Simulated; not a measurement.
# ZrSe2 monolayer (2H) under uniaxial strain along a, the zigzag direction, with the width clamped, part 3 of 3

Aim: how do the optical modes of ZrSe2 monolayer (2H) shift and split under this strain?

DFT LDA, scalar-relativistic, plane waves, PAW; PAW set soft_1.

So far, highest optical mode at the zone centre (no LO-TO term) (cm⁻¹): step 4 (zone-centre response at rest) 260; step 6 (strain 5 %) 243.

### 7. Relaxation of a member: uniaxial strain of -3 % along a, the zigzag direction, with the width clamped (continued)

The steps of the relaxation:

```csv
step,energy less that of the first step (eV),largest force component (eV/Å)
1,0.0000,0.0759
2,0.0019,0.1869
3,-0.0006,0.0213
4,-0.0007,0.0005
5,-0.0007,0.0005
```

Relaxation step 2 was tried and not accepted.

The run keeps the 4 symmetry operations that it works with, so distortions that break them were not tested.

The relaxed structure:

```
Zr Se
1.0
     3.50469    0.00000    0.00000
    -1.75234    3.12902    0.00000
     0.00000    0.00000   30.46000
Zr Se
1 2
Direct
  0.33583 0.67167 0.32830
  0.66542 0.33083 0.38372
  0.66542 0.33083 0.27288
```

Numbers from this step:

- gap on the k-mesh: 0.5429 eV
- area per atom: 3.655 Å²

The largest force component left is 0.50 meV/Å.

### 8. Zone-centre modes of the member: uniaxial strain of -3 % along a, the zigzag direction, with the width clamped

The zone-centre modes follow for uniaxial strain of -3 % along a, the zigzag direction, with the width clamped.

input.yaml

```yaml
crystal:
  lattice:
    - [3.5046869055, 0.0, 0.0]
    - [-1.7523434528, 3.1290184457, 0.0]
    - [0.0, 0.0, 30.46]
  atoms:
    - { symbol: Zr, position: [0.3358332886, 0.6716665772, 0.3282994091] }
    - { symbol: Se, position: [0.665416689, 0.3308333781, 0.383723418] }
    - { symbol: Se, position: [0.665416689, 0.3308333781, 0.2728754002] }
  periodic: [true, true, false]
kpoints:
  mp_grid: { grid: [9, 9, 1] }
hamiltonian:
  xc: lda
  pseudopotentials: { kind: paw, paw: { folder: soft_1 }, xc_functional: pbe }
scf:
  occupations: { method: fixed }
output:
  eigenvalues: true
phonons:
  method: dfpt
```

Launch:

```
> dft run input.yaml --threads 4 --pin off --max-ram 16384MiB --backend cpu --events-out ev --progress --plain --runs-dir out
```

Numbers of over 12 decimals in the logs are rounded to 6 here.

Output:

```text
[...]
Crystal: 3 atoms, lattice volume = 334.031 Å³
Basis set: ecut = 420 eV, 6427 PW (Γ), exchange–correlation on 48×48×432 points (8 copies of the dense FFT grid, shifted against one another)
Bands: 27, of which v1, the nominal top of the filled ones, is band 22 counted from 1 (21 counted from 0)
Symmetry: 4 space group operations
[...]
k-point 2: bands = [... 18 lower, -8.3079, -7.1098, -6.9661, -6.7297, -5.3849, -2.9402, -2.6335, -2.5001, ... 1 higher]
  k-point 24: bands = [... 18 lower, -8.9929, -8.2344, -7.6814, -6.7420, -5.5657, -2.8755, -2.1639, -2.0608, ... 1 higher]
[...]
ASR residual: 1.901e-4 → 0.000e0 eV/Å²; symmetrization residual: 1.899e-5 eV/Å²
[...]
ASR residual per site (eV/Å²): 1.90e-4 4.68e-5 5.74e-5
  Γ frequencies (cm⁻¹): 0.00 0.00 0.00 64.49 78.37 176.63 197.88 219.23 267.86
[...]
[key lines of the parts left out:]
SCF converged after 11 iterations
Free energy (F): -14847.435369 eV
Fermi energy:    -6.393776 eV
```

The job ended after 77 s (4 threads of Arm Neoverse V1, shared host; peak memory 1.2 GiB; 4.8 min of CPU time).

Numbers from this step:

```yaml
sum_rule_residual_before_enforcement: 1.90e-4 eV/Å²
highest_optical_mode_at_the_zone_centre_no_lo_to_term: 267.9 cm⁻¹
lowest_optical_zone_centre_mode: 64.49 cm⁻¹
```

Without the LO-TO term. Patterns of degenerate modes are one choice out of their space. Modes at Γ, with each element's share of the kinetic energy:

```csv
mode,frequency (cm⁻¹),symmetry,Zr %,Se %
1,0.0,acoustic,37,63
2,0.0,acoustic,37,63
3,0.0,acoustic,37,63
4,64.5,A2,0,100
5,78.4,B1,0,100
6,176.6,B2,63,37
7,197.9,A1,63,37
8,219.2,A1,0,100
9,267.9,B1,63,37
```

The lowest optical mode is real, 64.5 cm⁻¹, and the highest lies at 267.9 cm⁻¹.

For the highest optical mode at the zone centre (no LO-TO term), step 4 gave 260 cm⁻¹; this run, with strain -3 %, gives 268 cm⁻¹ (+3 %).

### 9. All members side by side

The members are set side by side, also those not shown above.

Energies are extrapolated to zero smearing, and E0 is that at rest; the cell is clamped and the atoms are relaxed. State of the crystal along the series:

```csv
strain (%),E - E0 (meV/atom),gap on mesh (eV)
-3,8.677,0.5429
-2,3.787,0.6241
-1,0.9299,0.6622
0,0,0.6966
1,0.8955,0.6886
2,3.516,0.6751
3,7.77,0.6592
4,13.57,0.6429
5,20.83,0.6263
```

Optical modes are counted from below at rest and tracked from member to member by their patterns, and modes that stay within 0.3 cm⁻¹ of each other stand once; labels, where given, are those at rest, then, where named, those of the strained cell; the cell is clamped and the atoms are relaxed. Optical modes along the series:

```csv
strain (%),optical mode 1 E'' single part (cm⁻¹),optical mode 2 E'' to A2 single part (cm⁻¹),optical mode 3 E' to A1 single part (cm⁻¹),optical mode 4 E' single part (cm⁻¹),optical mode 5 A1' to A1 (cm⁻¹),optical mode 6 A2'' (cm⁻¹)
-3,78.37,64.49,197.9,176.6,219.2,267.9
-2,73.97,64.97,195.8,184,218.6,265.3
-1,69.26,64.85,193.8,188.8,217.9,262.5
0,64.17,64.17,192,192,217.3,259.5
1,58.62,62.97,190.2,194,216.6,256.4
2,52.43,61.27,188.6,195.1,216,253.1
3,45.33,59.07,187,195.6,215.4,249.7
4,36.81,56.33,185.6,195.4,214.9,246.2
5,25.44,53.03,184.2,194.7,214.5,242.7
```

Value and slope at zero strain of a cubic (a lower polynomial where under five rows exist) through the rows within 2 % of rest. Slopes at rest:

```csv
mode,frequency (cm⁻¹),shift per percent of strain (cm⁻¹)
optical mode 1 E'' single part,64.2,-5.3
optical mode 2 E'' to A2 single part,64.2,-0.94
optical mode 3 E' to A1 single part,192,-1.8
optical mode 4 E' single part,192,2.52
optical mode 5 A1' to A1,217.3,-0.65
optical mode 6 A2'',259.5,-3.09
```

### 10. Outcome

```yaml
members: 9
highest_optical_mode_at_the_zone_centre_no_lo_to_term_at_rest: 259.5 cm⁻¹
optical_mode_3_e_to_a1_single_part_shift_per_percent: -1.80 cm⁻¹
optical_mode_4_e_single_part_shift_per_percent: 2.52 cm⁻¹
optical_mode_5_a1_to_a1_shift_per_percent: -0.65 cm⁻¹
optical_mode_6_a2_shift_per_percent: -3.09 cm⁻¹
```

The strain lowers the symmetry: the level at 192.0 cm⁻¹ splits, into 184.2 and 194.7 cm⁻¹ at +5 %. Within 2 % of rest optical mode 2 E'' to A2 single part and optical mode 4 E' single part bend away from a straight line, so a single slope holds only near rest. The fastest shift in the table of slopes is -5.3 cm⁻¹ for each percent (optical mode 1 E'' single part). The width is clamped, so the contraction across the strain that a free sheet shows is left out. These are harmonic frequencies at zero temperature: anharmonic shifts, linewidths and thermal expansion are left out. The starting cell was built on a prototype and not taken from a measurement. The PAW files were made for PBE; the program adapts parts of them to the functional of the run, but their partial waves stay those of PBE, an approximation that was not tested in this session. Only the zone centre was solved, so an instability at another wavevector cannot show here. In a sheet the LO-TO splitting vanishes at the zone centre, so no such term is missing here.

[Logs are printed without paths, hosts, clocks, repeated set-up lines and the standing remarks that a program may print on its own settings, such as how far it seeks lower states.]

[Hosts, paths, dates, database ids (printed as entryN), source tags and the programs' standing remarks are cut or masked in the printed files.]
